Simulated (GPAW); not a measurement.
# MoS2 (bilayer of trigonal-prismatic sheets, stacked parallel): sheet polarisability

What do local fields do to the response of MoS2 (bilayer of trigonal-prismatic sheets, stacked parallel)?

Calculated with GPAW 26.7.0; LDA and many-body steps on it, plane waves.

## (1) Starting point

The cell holds 6 atoms: 2 Mo and 4 S. Its edges and angles: a = 3.117 Å, b = 3.117 Å, c = 20.300 Å, α = 90.0°, β = 90.0°, γ = 120.0°. It derives from MoS2. Vacuum lies along c.

Coordinates:

```xyz
6
Lattice="3.1174 0.0000 0.0000 -1.5587 2.6997 0.0000 0.0000 0.0000 20.3000" Properties=species:S:1:pos:R:3
Mo    0.0000    1.7998    7.0853
S     1.5587    0.8999    8.6388
S     1.5587    0.8999    5.5339
Mo    3.1174    0.0000   13.2144
S     0.0000    1.7998   14.7663
S     0.0000    1.7998   11.6614
```

The structure was relaxed with LDA. The runs that relaxed it are not among those shown.

## (2) Empty states on the mesh, 15×15×1 mesh, 118 bands

This step: GPAW 26.7.0; DFT, LDA, plane waves, PAW.

The sums over transitions need many empty states on a uniform mesh; this step solves for them.

Input file run.py:

```python
import json
import numpy as np
from gpaw.mpi import world
from gpaw import GPAW

calc = GPAW('gs.gpw').fixed_density(kpts={'size': (15, 15, 1), 'gamma': True},
    nbands=137,
    convergence={'bands': 118},
    update_fermi_level=True,
    txt='nscf.txt')
calc.write('full.gpw', mode='all')
res = {}
kpts = calc.get_ibz_k_points()
res['kpts'] = kpts
res['eigenvalues'] = [calc.get_eigenvalues(kpt=k) for k in range(len(kpts))]
res['n_electrons'] = calc.get_number_of_electrons()

if world.rank == 0:
    with open('result.json', 'w') as f:
        json.dump(res, f, default=lambda x: x.tolist())
```

Started as:

```
mpirun -n 8 gpaw python run.py
```

Numbers of over 12 decimals in the logs are rounded to 6 here.

Output:

```text
Diagonalizing LCAO Hamiltonian
Converting LCAO to pw mode
convergence criteria:
- Maximum integral of absolute [eigenst]ate change: 4e-08 eV^2 / valence electron
maximum number of iterations: 100

SCF iterations
|iter     |     time |      energy | eigst |  dens |
|iter:   1|  |             | +3.63 |       |
|iter:   2|  |             | +2.43 |       |
|iter:   3|  |             | +1.39 |       |
[...]
|iter:  12|  |             | -6.59 |       |
|iter:  13|  |             | -7.13 |       |
|iter:  14|  |             | -7.58c|       |
SCF steps: 14
  __  _  _
 | _ |_)|_||  |
 |__||  | ||/\| - 26.7.0

Input parameters:
  mode=PW(ecut=450.000000),
  convergence={'bands': 118},
  gpts=array([ 16,  16, 100]),
  kpts=MonkhorstPack(size=(15, 15, 1), gamma=True),
  maxiter=100,
  nbands=137,
  occupations=Occupations(name='fermi-dirac', width=0.001, fixmagmom=False),
  parallel={},
  xc=XC(name='LDA')
# Writing to full.gpw (mode='all')
  [... matrices ...]

timing:  # [seconds]
  Total: 0.195  # ━━━━━━━━━━━━━━━━━━━━━━━━━━━━━━━━━━━━━━━━━━━━━━━━━━━━━━━━━━━
```

It took 1.9 min on 8 MPI ranks of Arm Neoverse V1, shared host; peak memory 1.7 GiB; 10 min of CPU time.

Numbers from this step:

| Quantity | Value |
| --- | --- |
| gap | 1.321 eV |
| k of the valence top | 0, 0, 0 |
| k of the conduction bottom | 0.3333, -0.1333, 0 |
| least direct gap | 1.793 eV |
| k points computed | 27 |
| lowest point of the top converged band, above the valence top | 32.56 eV |

On this mesh the gap is 1.321 eV.

## (3) RPA response

The response function is computed on a frequency grid, with local fields up to the given cutoff.

This step: linear response, RPA, on LDA, plane waves, PAW.

Input file run.py:

```python
import json
import numpy as np
from gpaw.mpi import world
from gpaw.response.df import DielectricFunction

df = DielectricFunction('full.gpw',
    ecut=50,
    nbands=118,
    eta=0.2,
    frequencies={'type': 'nonlinear', 'domega0': 0.05, 'omega2': 10.0},
    intraband=False,
    truncation='2D',
    txt='df.txt')
res = {'optical': {}, 'eels': []}
for d in 'x':
    y0, y = df.get_polarizability(direction=d, xc='RPA', filename=None)
    res['optical'][d] = [y0.real, y0.imag, y.real, y.imag]
res['w'] = df.get_frequencies()
for q_c in [[0.0666666667, 0, 0], [0.2, 0, 0], [0.4666666667, 0, 0], [0.8, 0, 0], [1.2, 0, 0]]:
    res['eels'].append(df.get_eels_spectrum(q_c=q_c, xc='RPA', filename=None))

if world.rank == 0:
    with open('result.json', 'w') as f:
        json.dump(res, f, default=lambda x: x.tolist())
```

Started as:

```
mpirun -n 8 gpaw python run.py
```

Output:

```text
Using integrator: PointIntegrator
NonLinearFrequencyDescriptor(from 0.000 to 96.227 eV, 387 points)
Nonperiodic BCs:  [False False  True]
Using integrator: PointIntegrator
NonLinearFrequencyDescriptor(from 0.000 to 96.227 eV, 387 points)
Nonperiodic BCs:  [False False  True]

Calculating chi0 body with:
    Ground state adapter containing:
    Number of spins: 1
    Number of kpoints: 225
    Number of irreducible kpoints: 27
    Number of completely occupied states: 26
    Number of partially occupied states: 26
    Occupied states memory: 10.15625 M / cpu

    Linear response parametrization:
    q_c: [0.0, 0.0, 0.0]
    Number of frequency points: 387
    Planewave cutoff: 50.0
    Number of bands: 118
    Number of planewaves: 125
    Broadening (eta): 0.2
    comm.size: 8
    kncomm.size: 8
    blockcomm.size: 1

    Memory estimate of potentially large arrays:
        chi0_wGG: 92.267990 M / cpu
Integrating chi0 body.

Symmetries of q_c:
    Direct symmetries (Uq -> q): 6
    Indirect symmetries (TUq -> q): 6
In total 12 allowed symmetries.

  [... matrices ...]
27 groups of equivalent kpoints. 88.0% reduction.

Integral kind: spectral function

Calculating chi0 optical extensions with:
    Ground state adapter containing:
    Number of spins: 1
    Number of kpoints: 225
    Number of irreducible kpoints: 27
    Number of completely occupied states: 26
    Number of partially occupied states: 26
    Occupied states memory: 10.15625 M / cpu

    Linear response parametrization:
    Number of frequency points: 387
    Planewave cutoff: 50.0
    Number of bands: 118
    Number of planewaves: 125
    Broadening (eta): 0.2
Integrating chi0 head and wings.

Symmetries of q_c:
    Direct symmetries (Uq -> q): 6
    Indirect symmetries (TUq -> q): 6
In total 12 allowed symmetries.

  [... matrices ...]
27 groups of equivalent kpoints. 88.0% reduction.

Integral kind: spectral function wings

Calculating chi0 body with:
    Ground state adapter containing:
    Number of spins: 1
    Number of kpoints: 225
    Number of irreducible kpoints: 27
    Number of completely occupied states: 26
    Number of partially occupied states: 26
    Occupied states memory: 10.15625 M / cpu

    Linear response parametrization:
    q_c: [0.0666666667, 0.0, 0.0]
    Number of frequency points: 387
    Planewave cutoff: 50.0
    Number of bands: 118
    Number of planewaves: 131
    Broadening (eta): 0.2
    comm.size: 8
    kncomm.size: 8
    blockcomm.size: 1

    Memory estimate of potentially large arrays:
        chi0_wGG: 101.338303 M / cpu
Integrating chi0 body.

Symmetries of q_c:
    Direct symmetries (Uq -> q): 2
    Indirect symmetries (TUq -> q): 0
In total 2 allowed symmetries.

  [... matrices ...]
120 groups of equivalent kpoints. 46.666667% reduction.

Integral kind: spectral function

[... 4 further calls ...]
```

Elapsed: 98 s, on 8 MPI ranks; peak memory 4.7 GiB.

Numbers from this step:

```
static polarisability of the sheet (Å) : 12.22
the same without local fields          : 13.00
```

The static value is 12.22.

RPA, broadening 0.2 eV. Im polarisability of the sheet against photon energy; read off at these points:

| photon energy (eV) | xx, no local fields (Å) | xx, local fields (Å) |
| --- | --- | --- |
| 0.0 | 0 | 0 |
| 1.0 | 0.587 | 0.523 |
| 2.0 | 5.47 | 4.51 |
| 3.0 | 20.0 | 20.0 |
| 4.0 | 14.4 | 14.5 |
| 5.0 | 11.1 | 10.4 |
| 6.0 | 8.07 | 7.34 |
| 7.0 | 5.42 | 5.35 |
| 8.0 | 3.39 | 3.29 |
| 9.0 | 3.01 | 2.84 |
| 10.0 | 4.32 | 3.47 |
| 10.6 | 5.32 | 4.22 |
| 11.0 | 4.79 | 3.88 |
| 12.0 | 3.56 | 2.96 |
| 13.0 | 2.57 | 2.15 |
| 14.0 | 2.21 | 1.88 |
| 15.0 | 1.66 | 1.45 |
| 16.0 | 1.24 | 1.17 |
| 17.0 | 0.880 | 0.840 |
| 18.0 | 0.615 | 0.950 |
| 19.0 | 0.447 | 0.792 |
| 20.0 | 0.318 | 0.611 |
| 21.0 | 0.253 | 0.497 |
| 22.0 | 0.204 | 0.428 |
| 23.0 | 0.183 | 0.378 |
| 24.0 | 0.142 | 0.320 |
| 25.0 | 0.134 | 0.230 |
| 26.0 | 0.122 | 0.200 |
| 27.0 | 0.0990 | 0.151 |
| 28.0 | 0.0879 | 0.127 |
| 29.0 | 0.0815 | 0.107 |
| 30.0 | 0.0756 | 0.0876 |
| 31.0 | 0.0735 | 0.0816 |
| 32.0 | 0.0721 | 0.0713 |
| 33.0 | 0.0746 | 0.0625 |
| 34.0 | 0.0807 | 0.0586 |
| 35.0 | 0.0827 | 0.0542 |
| 36.0 | 0.126 | 0.0577 |
| 37.0 | 0.872 | 0.0872 |
| 38.0 | 1.07 | 0.109 |
| 39.0 | 0.390 | 0.137 |

## (4) RPA response, local-field cutoff (15×15×1 mesh, 118 bands, screening to 100 eV, broadening 0.2 eV)

run.py, as its differences from that of step 3:

```diff
@@ -6,3 +6,3 @@
 df = DielectricFunction('full.gpw',
-    ecut=50,
+    ecut=100,
     nbands=118,
@@ -18,3 +18,3 @@
 res['w'] = df.get_frequencies()
-for q_c in [[0.0666666667, 0, 0], [0.2, 0, 0], [0.4666666667, 0, 0], [0.8, 0, 0], [1.2, 0, 0]]:
+for q_c in [[0.4666666667, 0, 0]]:
     res['eels'].append(df.get_eels_spectrum(q_c=q_c, xc='RPA', filename=None))
```

Started as:

```
mpirun -n 8 gpaw python run.py
```

Output:

```text
Using integrator: PointIntegrator
NonLinearFrequencyDescriptor(from 0.000 to 96.227 eV, 387 points)
Nonperiodic BCs:  [False False  True]
Using integrator: PointIntegrator
NonLinearFrequencyDescriptor(from 0.000 to 96.227 eV, 387 points)
Nonperiodic BCs:  [False False  True]

Calculating chi0 body with:
    Ground state adapter containing:
    Number of spins: 1
    Number of kpoints: 225
    Number of irreducible kpoints: 27
    Number of completely occupied states: 26
    Number of partially occupied states: 26
    Occupied states memory: 10.15625 M / cpu

    Linear response parametrization:
    q_c: [0.0, 0.0, 0.0]
    Number of frequency points: 387
    Planewave cutoff: 100.0
    Number of bands: 118
    Number of planewaves: 411
    Broadening (eta): 0.2
    comm.size: 8
    kncomm.size: 8
    blockcomm.size: 1

    Memory estimate of potentially large arrays:
        chi0_wGG: 997.504074 M / cpu
Integrating chi0 body.

Symmetries of q_c:
    Direct symmetries (Uq -> q): 6
    Indirect symmetries (TUq -> q): 6
In total 12 allowed symmetries.

  [... matrices ...]
27 groups of equivalent kpoints. 88.0% reduction.

Integral kind: spectral function

Calculating chi0 optical extensions with:
    Ground state adapter containing:
    Number of spins: 1
    Number of kpoints: 225
    Number of irreducible kpoints: 27
    Number of completely occupied states: 26
    Number of partially occupied states: 26
    Occupied states memory: 10.15625 M / cpu

    Linear response parametrization:
    Number of frequency points: 387
    Planewave cutoff: 100.0
    Number of bands: 118
    Number of planewaves: 411
    Broadening (eta): 0.2
Integrating chi0 head and wings.

Symmetries of q_c:
    Direct symmetries (Uq -> q): 6
    Indirect symmetries (TUq -> q): 6
In total 12 allowed symmetries.

  [... matrices ...]
27 groups of equivalent kpoints. 88.0% reduction.

Integral kind: spectral function wings

Calculating chi0 body with:
    Ground state adapter containing:
    Number of spins: 1
    Number of kpoints: 225
    Number of irreducible kpoints: 27
    Number of completely occupied states: 26
    Number of partially occupied states: 26
    Occupied states memory: 10.15625 M / cpu

    Linear response parametrization:
    q_c: [0.4666666667, 0.0, 0.0]
    Number of frequency points: 387
    Planewave cutoff: 100.0
    Number of bands: 118
    Number of planewaves: 374
    Broadening (eta): 0.2
    comm.size: 8
    kncomm.size: 8
    blockcomm.size: 1

    Memory estimate of potentially large arrays:
        chi0_wGG: 825.988953 M / cpu
Integrating chi0 body.

Symmetries of q_c:
    Direct symmetries (Uq -> q): 2
    Indirect symmetries (TUq -> q): 0
In total 2 allowed symmetries.

  [... matrices ...]
120 groups of equivalent kpoints. 46.666667% reduction.

Integral kind: spectral function
```

The job ended after 89 s (8 MPI ranks; peak memory 24 GiB; 10 min of CPU time).

Numbers from this step:

- static polarisability of the sheet (Å): 11.85
- the same without local fields: 13.00

The static value is 11.85.

## (5) RPA response, fewer bands (15×15×1 mesh, 31 bands, screening to 50 eV, broadening 0.2 eV)

run.py, as its differences from that of step 4:

```diff
@@ -6,4 +6,4 @@
 df = DielectricFunction('full.gpw',
-    ecut=100,
-    nbands=118,
+    ecut=50,
+    nbands=31,
     eta=0.2,
@@ -18,3 +18,3 @@
 res['w'] = df.get_frequencies()
-for q_c in [[0.4666666667, 0, 0]]:
+for q_c in []:
     res['eels'].append(df.get_eels_spectrum(q_c=q_c, xc='RPA', filename=None))
```

Started as:

```
mpirun -n 8 gpaw python run.py
```

Output:

```text
Using integrator: PointIntegrator
NonLinearFrequencyDescriptor(from 0.000 to 64.948 eV, 353 points)
Nonperiodic BCs:  [False False  True]
Using integrator: PointIntegrator
NonLinearFrequencyDescriptor(from 0.000 to 64.948 eV, 353 points)
Nonperiodic BCs:  [False False  True]

Calculating chi0 body with:
    Ground state adapter containing:
    Number of spins: 1
    Number of kpoints: 225
    Number of irreducible kpoints: 27
    Number of completely occupied states: 26
    Number of partially occupied states: 26
    Occupied states memory: 10.15625 M / cpu

    Linear response parametrization:
    q_c: [0.0, 0.0, 0.0]
    Number of frequency points: 353
    Planewave cutoff: 50.0
    Number of bands: 31
    Number of planewaves: 125
    Broadening (eta): 0.2
    comm.size: 8
    kncomm.size: 8
    blockcomm.size: 1

    Memory estimate of potentially large arrays:
        chi0_wGG: 84.161758 M / cpu
Integrating chi0 body.

Symmetries of q_c:
    Direct symmetries (Uq -> q): 6
    Indirect symmetries (TUq -> q): 6
In total 12 allowed symmetries.

  [... matrices ...]
27 groups of equivalent kpoints. 88.0% reduction.

Integral kind: spectral function

Calculating chi0 optical extensions with:
    Ground state adapter containing:
    Number of spins: 1
    Number of kpoints: 225
    Number of irreducible kpoints: 27
    Number of completely occupied states: 26
    Number of partially occupied states: 26
    Occupied states memory: 10.15625 M / cpu

    Linear response parametrization:
    Number of frequency points: 353
    Planewave cutoff: 50.0
    Number of bands: 31
    Number of planewaves: 125
    Broadening (eta): 0.2
Integrating chi0 head and wings.

Symmetries of q_c:
    Direct symmetries (Uq -> q): 6
    Indirect symmetries (TUq -> q): 6
In total 12 allowed symmetries.

  [... matrices ...]
27 groups of equivalent kpoints. 88.0% reduction.

Integral kind: spectral function wings
```

Wall time 14 s (8 MPI ranks); peak memory 3.8 GiB.

This step gave:

- static polarisability of the sheet (Å): 9.361
- the same without local fields: 9.777

## (6) RPA response, scissors (15×15×1 mesh, 118 bands, screening to 50 eV, broadening 0.2 eV)

run.py, as its differences from that of step 5:

```diff
@@ -7,3 +7,3 @@
     ecut=50,
-    nbands=31,
+    nbands=118,
     eta=0.2,
@@ -12,2 +12,3 @@
     truncation='2D',
+    eshift=1.0,
     txt='df.txt')
```

Started as:

```
mpirun -n 8 gpaw python run.py
```

Output:

```text
Using integrator: PointIntegrator
NonLinearFrequencyDescriptor(from 0.000 to 96.227 eV, 387 points)
Nonperiodic BCs:  [False False  True]
Using integrator: PointIntegrator
NonLinearFrequencyDescriptor(from 0.000 to 96.227 eV, 387 points)
Nonperiodic BCs:  [False False  True]

Calculating chi0 body with:
    Ground state adapter containing:
    Number of spins: 1
    Number of kpoints: 225
    Number of irreducible kpoints: 27
    Number of completely occupied states: 26
    Number of partially occupied states: 26
    Occupied states memory: 10.15625 M / cpu

[...]
Ground state adapter containing:
    Number of spins: 1
    Number of kpoints: 225
    Number of irreducible kpoints: 27
    Number of completely occupied states: 26
    Number of partially occupied states: 26
    Occupied states memory: 10.15625 M / cpu

    Linear response parametrization:
    Number of frequency points: 387
    Planewave cutoff: 50.0
    Number of bands: 118
    Number of planewaves: 125
    Broadening (eta): 0.2
Integrating chi0 head and wings.

Symmetries of q_c:
    Direct symmetries (Uq -> q): 6
    Indirect symmetries (TUq -> q): 6
In total 12 allowed symmetries.

  [... matrices ...]
27 groups of equivalent kpoints. 88.0% reduction.

Integral kind: spectral function wings
```

It took 18 s on 8 MPI ranks; peak memory 3.9 GiB.

This step gave:

```yaml
static_polarisability_of_the_sheet_a: 9.785
the_same_without_local_fields: 10.34
```

The static value is 9.78.

RPA, broadening 0.2 eV. The Im polarisability of the sheet by photon energy; read off at these points:

| photon energy (eV) | xx, no local fields (Å) | xx, local fields (Å) |
| --- | --- | --- |
| 0.0 | 0 | 0 |
| 1.0 | 0.211 | 0.195 |
| 2.0 | 0.692 | 0.624 |
| 3.0 | 5.55 | 4.60 |
| 4.0 | 20.0 | 20.2 |
| 5.0 | 14.4 | 14.6 |
| 6.0 | 11.2 | 10.5 |
| 7.0 | 8.08 | 7.36 |
| 8.0 | 5.43 | 5.37 |
| 9.0 | 3.39 | 3.30 |
| 10.0 | 3.01 | 2.85 |
| 11.0 | 4.33 | 3.48 |
| 11.6 | 5.31 | 4.22 |
| 12.0 | 4.80 | 3.89 |
| 13.0 | 3.56 | 2.97 |
| 14.0 | 2.58 | 2.16 |
| 15.0 | 2.21 | 1.89 |
| 16.0 | 1.67 | 1.47 |
| 17.0 | 1.25 | 1.18 |
| 18.0 | 0.883 | 0.846 |
| 19.0 | 0.617 | 0.961 |
| 20.0 | 0.449 | 0.804 |
| 21.0 | 0.320 | 0.623 |
| 22.0 | 0.254 | 0.505 |
| 23.0 | 0.205 | 0.436 |
| 24.0 | 0.183 | 0.385 |
| 25.0 | 0.143 | 0.327 |
| 26.0 | 0.135 | 0.236 |
| 27.0 | 0.123 | 0.204 |
| 28.0 | 0.0999 | 0.155 |
| 29.0 | 0.0886 | 0.130 |
| 30.0 | 0.0822 | 0.109 |
| 31.0 | 0.0760 | 0.0901 |
| 32.0 | 0.0742 | 0.0838 |
| 33.0 | 0.0725 | 0.0731 |
| 34.0 | 0.0752 | 0.0643 |
| 35.0 | 0.0812 | 0.0599 |
| 36.0 | 0.0829 | 0.0554 |
| 37.0 | 0.131 | 0.0595 |
| 38.0 | 0.869 | 0.0881 |
| 39.0 | 1.07 | 0.110 |

## (7) RPA response, no empty band (15×15×1 mesh, 26 bands, screening to 30 eV, broadening 0.2 eV)

run.py, as its differences from that of step 6:

```diff
@@ -6,4 +6,4 @@
 df = DielectricFunction('full.gpw',
-    ecut=50,
-    nbands=118,
+    ecut=30,
+    nbands=26,
     eta=0.2,
@@ -12,3 +12,2 @@
     truncation='2D',
-    eshift=1.0,
     txt='df.txt')
```

Started as:

```
mpirun -n 8 gpaw python run.py
```

Output:

```text
Using integrator: PointIntegrator
NonLinearFrequencyDescriptor(from 0.000 to 61.669 eV, 348 points)
Nonperiodic BCs:  [False False  True]
Using integrator: PointIntegrator
NonLinearFrequencyDescriptor(from 0.000 to 61.669 eV, 348 points)
Nonperiodic BCs:  [False False  True]

Calculating chi0 body with:
    Ground state adapter containing:
    Number of spins: 1
    Number of kpoints: 225
    Number of irreducible kpoints: 27
    Number of completely occupied states: 26
    Number of partially occupied states: 26
    Occupied states memory: 10.15625 M / cpu

[...]
Ground state adapter containing:
    Number of spins: 1
    Number of kpoints: 225
    Number of irreducible kpoints: 27
    Number of completely occupied states: 26
    Number of partially occupied states: 26
    Occupied states memory: 10.15625 M / cpu

    Linear response parametrization:
    Number of frequency points: 348
    Planewave cutoff: 30.0
    Number of bands: 26
    Number of planewaves: 85
    Broadening (eta): 0.2
Integrating chi0 head and wings.

Symmetries of q_c:
    Direct symmetries (Uq -> q): 6
    Indirect symmetries (TUq -> q): 6
In total 12 allowed symmetries.

  [... matrices ...]
27 groups of equivalent kpoints. 88.0% reduction.

Integral kind: spectral function wings
```

Run time: 7.8 s. Hardware: 8 MPI ranks; peak memory 2.8 GiB.

Numbers from this step:

```
static polarisability of the sheet (Å) : 0
the same without local fields          : 0
```

The run ended normally, though the input holds a fault or crude settings.

The fault put into this input: no empty band.

## (8) The runs together

Times are wall times on 8 MPI ranks of Arm Neoverse V1, shared host, good to a factor of about two.

The polarisability of a sheet is α = (ε − 1) L / 4π, with L the height of the cell, and does not depend on L.

| run | static polarisability (Å) | without local fields | time |
| --- | --- | --- | --- |
| RPA response | 12.22 | 13.00 | 98 s |
| RPA response, local-field cutoff (15×15×1 mesh, 118 bands, screening to 100 eV, broadening 0.2 eV) | 11.85 | 13.00 | 89 s |
| RPA response, fewer bands (15×15×1 mesh, 31 bands, screening to 50 eV, broadening 0.2 eV) | 9.36 | 9.78 | 14 s |
| RPA response, scissors (15×15×1 mesh, 118 bands, screening to 50 eV, broadening 0.2 eV) | 9.78 | 10.34 | 18 s |

## (9) Outcome

```yaml
rpa_response: static polarisability (Å) 12.22
rpa_response_local_field_cutoff_15x15x1_mesh_118_bands_screening_to_100_ev_broadening_0p2_ev: static polarisability (Å) 11.85
rpa_response_fewer_bands_15x15x1_mesh_31_bands_screening_to_50_ev_broadening_0p2_ev: static polarisability (Å) 9.36
rpa_response_scissors_15x15x1_mesh_118_bands_screening_to_50_ev_broadening_0p2_ev: static polarisability (Å) 9.78
```

What this shows: In the optical limit the electronic static polarisability (Å) is 12.22, against 13.00 without local fields. RPA response, local-field cutoff (15×15×1 mesh, 118 bands, screening to 100 eV, broadening 0.2 eV): static polarisability (Å) = 11.85. RPA response, fewer bands (15×15×1 mesh, 31 bands, screening to 50 eV, broadening 0.2 eV): static polarisability (Å) = 9.36. RPA response, scissors (15×15×1 mesh, 118 bands, screening to 50 eV, broadening 0.2 eV): static polarisability (Å) = 9.78. ε(0) converges slowly with a Γ-centred mesh, and this one is not shown settled. Unless a shift is named, the levels are those of the density functional, and only a kernel with a long-range part can bind an exciton.

[Paths, hosts, dates, memory and timing lines, banners, echoed tables and standing remarks are left out of the program output.]

[Logs are printed without paths, hosts, clocks, repeated set-up lines and the standing remarks that a program may print on its own settings, such as how far it seeks lower states.]

[Runs of the session that timed out or met a known fault of the program may be left out.]

[Hosts, paths, dates, database ids (printed as entryN), source tags and the programs' standing remarks are cut or masked in the printed files.]
